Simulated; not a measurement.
# Se on W(110): change of the work function, part 3 of 4

Wanted: Δφ(θ) for Se/W(110), starting from the hollow site.

Plane-wave DFT, PBE, built-in PAW.

So far, work function, upper face (eV): step 2 (the clean slab) 4.84; step 3 (37 atoms, coverage 0.111 ML, cell 3x3) 4.72.

### Step 4. Adsorbate added, k-mesh 6×6×1, coverage 0.25 ML

System of this step: W16Se (Se/W(110)). The cell holds 17 atoms: 16 W and 1 Se. Its edges and angles: a = 5.473 Å, b = 5.473 Å, c = 27.174 Å, α = 90.0°, β = 90.0°, γ = 70.5°. Vacuum lies along c.

Another coverage, to see how the dipoles act on each other as their distance changes.

The input, input.yaml:

```yaml
crystal:
  lattice:
    - [4.468914857, -3.16, 0.0]
    - [4.468914857, 3.16, 0.0]
    - [0.0, 0.0, 27.1744474805]
  atoms:
    - { symbol: W, position: [0.0, 0.0, 0.3311934863] }
    - { symbol: W, position: [0.25, 0.25, 0.4134199025] }
    - { symbol: W, position: [0.0, 0.0, 0.4970401957] }
    - { symbol: W, position: [0.25, 0.25, 0.5777104242] }
    - { symbol: W, position: [0.0, 0.5, 0.3311934863] }
    - { symbol: W, position: [0.25, 0.75, 0.4134199025] }
    - { symbol: W, position: [0.0, 0.5, 0.4970401957] }
    - { symbol: W, position: [0.25, 0.75, 0.5777104242] }
    - { symbol: W, position: [0.5, 0.0, 0.3311934863] }
    - { symbol: W, position: [0.75, 0.25, 0.4134199025] }
    - { symbol: W, position: [0.5, 0.0, 0.4970401957] }
    - { symbol: W, position: [0.75, 0.25, 0.5777104242] }
    - { symbol: W, position: [0.5, 0.5, 0.3311934863] }
    - { symbol: W, position: [0.75, 0.75, 0.4134199025] }
    - { symbol: W, position: [0.5, 0.5, 0.4970401957] }
    - { symbol: W, position: [0.75, 0.75, 0.5777104242] }
    - { symbol: Se, position: [0.42, 0.42, 0.6688065137] }
kpoints:
  mp_grid: { grid: [6, 6, 1] }
hamiltonian:
  xc: pbe
scf:
  occupations: { method: fermi_dirac, width: 0.1 }
  convergence: { dr2_threshold: 1.0e-08 }
efield:
  axis: 3
  dipole_correction: true
  ramp_position: 0.97
  ramp_width: 0.06
relax:
  f_tol: 0.02
  max_steps: 60
  constraints: [{ sites: [0, 1, 4, 5, 8, 9, 12, 13] }]
output:
  dos: { projected: true, e_range: [-8, 4] }
  write_potential: true
  write_density: true
  volumetric_format: npy
  elf: true
```

Launch:

```sh
dft run input.yaml --threads 4 --pin off --max-ram 16384MiB --backend cpu --events-out ev --progress --plain --runs-dir out
```

Numbers of over 12 decimals in the logs are rounded to 6 here.

Output:

```text
[...]
Crystal: 17 atoms, lattice volume = 767.503 Å³
Basis set: ecut = 420 eV, 14987 PW (Γ), exchange–correlation on 80×80×384 points (8 copies of the dense FFT grid, shifted against one another)
Bands: 144, of which v1, the nominal top of the filled ones, is band 120 counted from 1 (119 counted from 0)
Symmetry: 2 space group operations
[...]
k-points: 13 of 36 (time reversal used)
[...]
SCF iter   1: F=—  HF=-171616.907558 eV  |F-HF|=—  |Δ(HF+E_count)|=         —  Δρ=8.86e-3  dr2=6.87e0  ethr=1.77e-3  p=-0.009 e·Å  D=-2.01e-3 V/Å  ΔV_dip=0.05 eV  dr2_dipole=1.64e-2  V_vac-E_F(+/−)=5.09/5.03 eV  ⟨swp⟩=9.4  Hψ=9102  notcnv=0
[...]
SCF iter  10: F=-171616.583021 eV  HF=-171616.583021 eV  |F-HF|=1.37e-8  |Δ(HF+E_count)|=   2.65e-8  Δρ=4.68e-7  dr2=2.71e-9  ethr=4.17e-12  p=-0.064 e·Å  D=-1.52e-2 V/Å  ΔV_dip=0.41 eV  dr2_dipole=9.30e-14  V_vac-E_F(+/−)=5.31/4.90 eV  ⟨swp⟩=12.8  Hψ=14438  notcnv=0
SCF 1 converged in 10 iterations: F = -171616.583021 eV  dr2 = 2.71e-9
[...]
relax step   1: F+E_penalty+E_count = -171616.58302058 eV  Δ(F+E_penalty+E_count) = +0.000e0 eV  max|allowed force component| = 3.378e0 eV/Å  Δτ_max = 0.0000 Å  (10 SCF iters, accepted)
[...]
SCF iter  10: F=-171617.344180 eV  HF=-171617.344180 eV  |F-HF|=3.84e-9  |Δ(HF+E_count)|=   1.29e-8  Δρ=3.38e-7  dr2=1.99e-9  ethr=4.17e-12  p=-0.014 e·Å  D=-3.37e-3 V/Å  ΔV_dip=0.09 eV  dr2_dipole=4.05e-11  V_vac-E_F(+/−)=4.99/4.90 eV  ⟨swp⟩=12.7  Hψ=14357  notcnv=0
SCF 2 converged in 10 iterations: F = -171617.344180 eV  dr2 = 1.99e-9
relax step   2: F+E_penalty+E_count = -171617.34417956 eV  Δ(F+E_penalty+E_count) = -7.612e-1 eV  max|allowed force component| = 2.498e0 eV/Å  Δτ_max = 0.1949 Å  (10 SCF iters, accepted)
SCF iter   1: F=—  HF=-171617.758936 eV  |F-HF|=—  |Δ(HF+E_count)|=         —  Δρ=3.13e-3  dr2=1.55e-1  ethr=1.30e-3  p=-0.014 e·Å  D=-3.37e-3 V/Å  ΔV_dip=0.09 eV  dr2_dipole=1.34e-2  V_vac-E_F(+/−)=4.99/4.90 eV  ⟨swp⟩=4.6  Hψ=3669  notcnv=0
[...]
SCF iter   9: F=-171617.728428 eV  HF=-171617.728427 eV  |F-HF|=2.48e-8  |Δ(HF+E_count)|=   2.36e-9  Δρ=6.32e-7  dr2=6.87e-9  ethr=4.17e-12  p=0.022 e·Å  D=5.10e-3 V/Å  ΔV_dip=-0.14 eV  dr2_dipole=2.20e-10  V_vac-E_F(+/−)=4.77/4.91 eV  ⟨swp⟩=10.4  Hψ=15793  notcnv=0
SCF 3 converged in 9 iterations: F = -171617.728428 eV  dr2 = 6.87e-9
relax step   3: F+E_penalty+E_count = -171617.72842751 eV  Δ(F+E_penalty+E_count) = -3.842e-1 eV  max|allowed force component| = 8.199e-1 eV/Å  Δτ_max = 0.1950 Å  (9 SCF iters, accepted)
[...]
relax step   4: F+E_penalty+E_count = -171617.86551387 eV  Δ(F+E_penalty+E_count) = -1.371e-1 eV  max|allowed force component| = 4.327e-1 eV/Å  Δτ_max = 0.1948 Å  (10 SCF iters, accepted)
[...]
relax step   5: F+E_penalty+E_count = -171617.92537253 eV  Δ(F+E_penalty+E_count) = -5.986e-2 eV  max|allowed force component| = 2.178e-1 eV/Å  Δτ_max = 0.2000 Å  (10 SCF iters, accepted)
[...]
relax step   6: F+E_penalty+E_count = -171617.95526489 eV  Δ(F+E_penalty+E_count) = -2.989e-2 eV  max|allowed force component| = 8.257e-2 eV/Å  Δτ_max = 0.2000 Å  (9 SCF iters, accepted)
[...]
relax step   7: F+E_penalty+E_count = -171617.96084711 eV  Δ(F+E_penalty+E_count) = -5.582e-3 eV  max|allowed force component| = 8.140e-2 eV/Å  Δτ_max = 0.1143 Å  (9 SCF iters, accepted)
SCF iter   1: F=—  HF=-171617.961096 eV  |F-HF|=—  |Δ(HF+E_count)|=         —  Δρ=3.90e-4  dr2=1.51e-3  ethr=4.32e-6  p=0.060 e·Å  D=1.41e-2 V/Å  ΔV_dip=-0.38 eV  dr2_dipole=1.16e-4  V_vac-E_F(+/−)=4.53/4.91 eV  ⟨swp⟩=3.2  Hψ=3695  notcnv=0
[...]
SCF iter   7: F=-171617.961676 eV  HF=-171617.961676 eV  |F-HF|=1.64e-8  |Δ(HF+E_count)|=   5.31e-8  Δρ=6.44e-7  dr2=4.28e-9  ethr=4.17e-12  p=0.060 e·Å  D=1.41e-2 V/Å  ΔV_dip=-0.38 eV  dr2_dipole=2.34e-11  V_vac-E_F(+/−)=4.53/4.91 eV  ⟨swp⟩=12.6  Hψ=14552  notcnv=0
SCF 8 converged in 7 iterations: F = -171617.961676 eV  dr2 = 4.28e-9
relax step   8: F+E_penalty+E_count = -171617.96167579 eV  Δ(F+E_penalty+E_count) = -8.287e-4 eV  max|allowed force component| = 1.031e-2 eV/Å  Δτ_max = 0.0166 Å  (7 SCF iters, accepted)
[...]
SCF converged after 7 iterations
Free energy (F): -171617.961676 eV
[...]
Internal energy: -171617.616643 eV  (E = F + TS)
E sigma→0 (E₀):  -171617.789159 eV
Entropy (-TS):   -0.345033 eV (-20.296 meV/atom)
Fermi energy:    4.813654 eV
Dipole field:    D = 0.014130 V/Å  (p = 0.059932 e·Å, saw-weighted, corrected)
Work function:   Φ+ = 4.5255 eV   Φ− = 4.9094 eV
[...]
--- Forces (eV/Å), atoms counted from 1 ---
  atom   1  W      0.00015359     0.00000000     0.30633164
  atom   2  W      0.08212576     0.00000000    -0.46885980
  atom   3  W     -0.00054280     0.00000000    -0.00243176
  atom   4  W      0.00159617     0.00000000     0.00224424
  atom   5  W     -0.00012529    -0.00000664     0.47187886
  atom   6  W     -0.00000208    -0.02484416    -0.26297961
  atom   7  W      0.00024636     0.00065623     0.00148553
  atom   8  W     -0.00101025     0.00047155    -0.00032608
  atom   9  W     -0.00012529     0.00000664     0.47187886
  atom  10  W     -0.00000208     0.02484416    -0.26297961
  atom  11  W      0.00024636    -0.00065623     0.00148553
  atom  12  W     -0.00101025    -0.00047155    -0.00032608
  atom  13  W      0.00002528     0.00000000     0.21353153
  atom  14  W     -0.08125479     0.00000000    -0.46901799
  atom  15  W     -0.00108575     0.00000000     0.00244405
  atom  16  W     -0.00034372     0.00000000     0.00594829
  atom  17  Se     0.00111204     0.00000000    -0.01030965
  max |Σ_I F_I| component: 3.28e-6 eV/Å
--- Band table (eV; the first three rows and the last of 13) ---
  k-point 0: bands = [... 116 lower, 5.3051, 5.3766, 5.4757, 5.5673, 5.6537, 5.7724, 5.7966, 6.0213, ... 20 higher]
  k-point 1: bands = [... 116 lower, 4.8658, 4.9055, 5.0136, 5.0663, 5.5076, 5.8045, 5.8968, 6.0314, ... 20 higher]
  k-point 2: bands = [... 116 lower, 3.9662, 4.3194, 4.5648, 4.8863, 5.0267, 5.1571, 5.4459, 5.6676, ... 20 higher]
  k-point 12: bands = [... 116 lower, 3.9664, 4.0136, 4.1115, 4.2280, 4.2776, 4.2991, 4.3609, 4.7563, ... 20 higher]
--- Relaxed structure (8 steps of the walk, 8 accepted, 0 SCFs on fresh bases) ---
  F+E_penalty+E_count = -171617.96167579 eV   max|allowed force component| = 1.031e-2 eV/Å
  atoms:
    - { symbol: W, position: [0.0, 0.0, 0.3311934863] }
    - { symbol: W, position: [0.250000, 0.250000, 0.4134199025] }
    - { symbol: W, position: [1.2454689030258532e-5, 1.2454689030258532e-5, 0.495125] }
    - { symbol: W, position: [0.250441, 0.250441, 0.578984] }
    - { symbol: W, position: [0.0, 0.500000, 0.3311934863] }
    - { symbol: W, position: [0.250000, 0.750000, 0.4134199025] }
    - { symbol: W, position: [1.5212074359866046e-5, 0.500001, 0.497807] }
    - { symbol: W, position: [0.236507, 0.763544, 0.577762] }
    - { symbol: W, position: [0.500000, 0.0, 0.3311934863] }
    - { symbol: W, position: [0.750000, 0.250000, 0.4134199025] }
    - { symbol: W, position: [0.500001, 1.5212074359866046e-5, 0.497807] }
    - { symbol: W, position: [0.763544, 0.236507, 0.577762] }
    - { symbol: W, position: [0.500000, 0.500000, 0.3311934863] }
    - { symbol: W, position: [0.750000, 0.750000, 0.4134199025] }
    - { symbol: W, position: [0.500009, 0.500009, 0.496884] }
    - { symbol: W, position: [0.749574, 0.749574, 0.578966] }
    - { symbol: Se, position: [0.499752, 0.499752, 0.647798] }
```

It took 6.7 min on 4 threads of Arm Neoverse V1, shared host; peak memory 3.1 GiB.

Step by step:

```tsv
step	energy less that of the first step (eV)	largest force component (eV/Å)
1	0.0000	3.3780
2	-0.7612	2.4978
3	-1.1454	0.8199
4	-1.2825	0.4328
5	-1.3424	0.2178
6	-1.3722	0.0826
7	-1.3778	0.0814
8	-1.3787	0.0103
```

The run keeps the 2 symmetry operations that it works with, so distortions that break them were not tested.

The atoms that moved most (Å):

```tsv
atom	dx	dy	dz	length
Se17	0.713	0.000	-0.571	0.913
W8	0.000	0.085	0.001	0.085
W12	0.000	-0.085	0.001	0.085
W3	0.000	0.000	-0.052	0.052
W4	0.004	0.000	0.035	0.035
W16	-0.004	0.000	0.034	0.034
W7	0.000	0.000	0.021	0.021
W11	0.000	0.000	0.021	0.021
```

The relaxed structure:

```xyz
17
Lattice="4.4689 -3.1600 0.0000 4.4689 3.1600 0.0000 0.0000 0.0000 27.1744" Properties=species:S:1:pos:R:3
W     0.0000    0.0000    9.0000
W     2.2345    0.0000   11.2345
W     0.0001    0.0000   13.4548
W     2.2384    0.0000   15.7336
W     2.2345    1.5800    9.0000
W     4.4689    1.5800   11.2345
W     2.2345    1.5800   13.5276
W     4.4691    1.6654   15.7004
W     2.2345   -1.5800    9.0000
W     4.4689   -1.5800   11.2345
W     2.2345   -1.5800   13.5276
W     4.4691   -1.6654   15.7004
W     4.4689    0.0000    9.0000
W     6.7034    0.0000   11.2345
W     4.4690    0.0000   13.5025
W     6.6996    0.0000   15.7331
Se    4.4667    0.0000   17.6036
```

This step gave:

```
energy at zero smearing        : -171617.7892 eV
work function, upper face      : 4.525 eV
work function, lower face      : 4.909 eV
dipole along the normal        : 0.05993 e·Å
step between the vacuum levels : -0.3840 eV
```

The density of states has structure finer than the step of the table below, so its rows give means over 0.25 eV, whole bins alone (the curve runs from -8 to 1.95 eV). Peaks (eV: height): -3.490: 27.1, -3.070: 30.3, -2.920: 27.9, -2.830: 28.5, -2.620: 33.3, -2.020: 30.9, -1.530: 27.1.

Density of states against energy, zero at the Fermi level; means over each step:

energy (eV), density of states (states/eV a cell) and a bar:
```
    -7.75        1.0 
    -7.50        2.0 #
    -7.25        2.0 #
    -7.00        2.4 ##
    -6.75        2.1 #
    -6.50        2.1 ##
    -6.25        5.3 ######
    -6.00        7.7 #########
    -5.75       11.1 #############
    -5.50        9.8 ############
    -5.25       14.2 #################
    -5.00       13.7 #################
    -4.75       16.0 ####################
    -4.50       17.7 ######################
    -4.25       13.0 ################
    -4.00       11.1 #############
    -3.75       10.7 #############
    -3.50       16.0 ####################
    -3.25       22.5 ############################
    -3.00       23.7 ##############################
    -2.75       22.1 ############################
    -2.50       21.6 ###########################
    -2.25       19.6 #########################
    -2.00       22.5 ############################
    -1.75       19.9 #########################
    -1.50       21.6 ###########################
    -1.25       14.9 ##################
    -1.00       12.9 ################
    -0.75       10.0 ############
    -0.50       10.8 #############
    -0.25       10.7 #############
     0.00       10.5 #############
     0.25       12.4 ###############
     0.50       11.9 ##############
     0.75       14.9 ##################
     1.00       18.5 #######################
     1.25       17.6 ######################
     1.50       19.6 #########################
     1.75       19.8 #########################
```

Projected DOS per atom over height of the atomic layer and energy from the Fermi level. Layers: W4 W4 W4 W4 Se from below.

Ten even steps from '_' (0.01 states/eV) to '@' (1.68 states/eV), each cell a mean:
```
++****##..
********..
**==++**..
++----==..
++::::==__
++::::==__
##::::++..
@@====##..
@@****##--
##**####--
##%%%%##--
++@@@@++##
::--==++@@
====--==++
++##**==**
::++++==**
..====----
..----::::
__......__
__________
__________
__________
```
Columns: height of the atomic layer (Å) from 9 to 17.6 (not evenly spaced); rows upwards: energy from the Fermi level (eV) from -7.96 to 1.95.

ELF in the ca plane at fractional y = 0.500, with atoms of W and Se within 0.2 Å of it. It is the smooth field of the valence electrons, not physical close to the nuclei.

Ten even steps from '0' (0.00) to '9' (0.87), each cell a mean:
```
64753543453474573444454310000000000000000000
67633543444257742443444311000000000000000000
44334444445334334444444333221000000000000000
44345444445444345544444566654210000000000000
44334444445334334544346788887521000000000000
77633543443257742443347878999741000000000000
64753543453474573443357634899852000000000000
51653544453571373454357622799852000000000000
77743543453377752443347766999742000000000000
55424543444235533443346888998631000000000000
43345444445433334544445677775310000000000000
43345444445433334444444444432100000000000000
56424543444235533443444321100000000000000000
77743543443377762444444310000000000000000000
51653544453572373444455320000000000000000000
```
Columns run along c (16.0 Å, from fractional 0.32 to 0.91 of the cell), rows up along a (5.5 Å). Atoms in or near the plane, at fractional coordinates: W at (0.33, 0.00), W at (0.50, 0.00), W at (0.33, 0.50), W at (0.50, 0.50), Se at (0.65, 0.50).

Valence density in the ca plane at fractional y = 0.500, with atoms of W and Se within 0.2 Å of it. It is the smooth field of the valence electrons, not physical close to the nuclei.

Ten steps, logarithmic in the rise over the least value, from '0' (0 e/Å³) to '9' (29 e/Å³), each cell a mean:
```
66542111111356652111110000000000000000000000
45421111111245531111110000000000000000000000
22211111111122221111111000000000000000000000
12111111111111111111111111000000000000000000
23211111111122221111111122110000000000000000
45421111111245531111112345310000000000000000
66642111111356652111112588521000000000000000
66642111111466652111112699621000000000000000
56531111111356542111112467421000000000000000
34321111111134321111111233210000000000000000
22111111111112211111111111100000000000000000
22111111111112211111111000000000000000000000
34321111111134421111110000000000000000000000
56531111111256542111110000000000000000000000
66642111111366653111110000000000000000000000
```
Columns run along c (16.0 Å, from fractional 0.32 to 0.91 of the cell), rows up along a (5.5 Å). Atoms in or near the plane, at fractional coordinates: W at (0.33, 0.00), W at (0.50, 0.00), W at (0.33, 0.50), W at (0.50, 0.50), Se at (0.65, 0.50).

Electrostatic potential energy in the ca plane at fractional y = 0.500, with atoms of W and Se within 0.2 Å of it. With pseudopotentials it is smooth inside the atoms' cores, unlike the true potential.

Values in eV, 8 rows by 16 columns, each cell a mean:
```
-49 -10   4   3 -33 -37   3   4   8   9   9   9   9   9   9   9
 -6   3   2   4  -2  -3   4   2   7   8   9   9   9   9   9   9
-16   1   2   4  -9 -10   4   3  -2  -4   8   9   9   9   9   9
-56 -14   4   3 -41 -42   3   4 -10  -9   5   9   9   9   9   9
-49 -10   4   3 -34 -36   3   4  -9 -10   6   9   9   9   9   9
 -6   3   2   4  -2  -3   4   2   2   1   8   9   9   9   9   9
-16   1   2   4  -9 -11   4   3   7   9   9   9   9   9   9   9
-56 -14   4   3 -39 -44   2   5   8   9   9   9   9   9   9   9
```
Columns run along c (16.0 Å, from fractional 0.32 to 0.91 of the cell; values clipped at the 3rd and 97th percentile), rows up along a (5.5 Å). Atoms in or near the plane, at fractional coordinates: W at (0.33, 0.00), W at (0.50, 0.00), W at (0.33, 0.50), W at (0.50, 0.50), Se at (0.65, 0.50).

The relaxation took 8 steps and lowered the energy by 1.4 eV; the largest force on the free atoms ends at 0.010 eV/Å.

By hand: a sheet of dipoles makes a step −p/(ε₀A) in the electron's potential. With e/ε₀ = 180.95 V·Å, p = 0.05993 e·Å and A = 28.24 Å², that is −180.95 × (0.05993) / 28.24 = -0.384 eV, and the two vacuum levels of the run differ by -0.384 eV.

The covered face has 4.53 eV, -0.32 eV against the clean one; the bare back face has moved by +0.01 eV, a measure of how thin the slab is.

### Step 5. Adsorbate added, k-mesh 6×6×1, coverage 0.5 ML

System of this step: W8Se (Se/W(110)). The cell holds 18 atoms: 16 W and 2 Se. Its edges and angles: a = 5.473 Å, b = 5.473 Å, c = 27.174 Å, α = 90.0°, β = 90.0°, γ = 70.5°. Vacuum lies along c.

Another coverage, to see how the dipoles act on each other as their distance changes.

Changes to input.yaml since step 4:

```diff
@@ -23,2 +23,3 @@
     - { symbol: Se, position: [0.42, 0.42, 0.6688065137] }
+    - { symbol: Se, position: [0.92, 0.42, 0.6688065137] }
 kpoints:
```

Output:

```text
[...]
Crystal: 18 atoms, lattice volume = 767.503 Å³
Basis set: ecut = 420 eV, 14987 PW (Γ), exchange–correlation on 80×80×384 points (8 copies of the dense FFT grid, shifted against one another)
Bands: 154, of which v1, the nominal top of the filled ones, is band 128 counted from 1 (127 counted from 0)
Symmetry: 2 space group operations
[...]
- { symbol: W, position: [0.500000, 0.500000, 0.3311934863] }
    - { symbol: W, position: [0.750000, 0.750000, 0.4134199025] }
    - { symbol: W, position: [0.500392, 0.500962, 0.497517] }
    - { symbol: W, position: [0.758440, 0.758307, 0.578408] }
    - { symbol: Se, position: [0.401835, 0.455911, 0.653531] }
    - { symbol: Se, position: [0.901835, 0.455911, 0.653531] }
[key lines of the parts left out:]
SCF converged after 6 iterations
Free energy (F): -177087.907286 eV
Fermi energy:    5.319585 eV
Dipole field:    D = 0.023851 V/Å  (p = 0.101163 e·Å, saw-weighted, corrected)
Work function:   Φ+ = 4.2525 eV   Φ− = 4.9006 eV
```

Wall time 7.8 min (4 threads); peak memory 3.8 GiB; 31 min of CPU time.

(Continued in part 4 of 4.)

[Logs are printed without paths, hosts, clocks, repeated set-up lines and the standing remarks that a program may print on its own settings, such as how far it seeks lower states.]

[Hosts, paths, dates, database ids (printed as entryN), source tags and the programs' standing remarks are cut or masked in the printed files.]

[Maps of the electrostatic potential energy from the program leave out the sawtooth potential of an applied field or a dipole correction, so their vacuum need not be flat; planar profiles and work functions include it.]

[The density of states shown here was stored with 400 of the rows of the run's finer table, so its peaks can read low, often by over a quarter, or be missed, and its means over a window can be off by a tenth or more.]
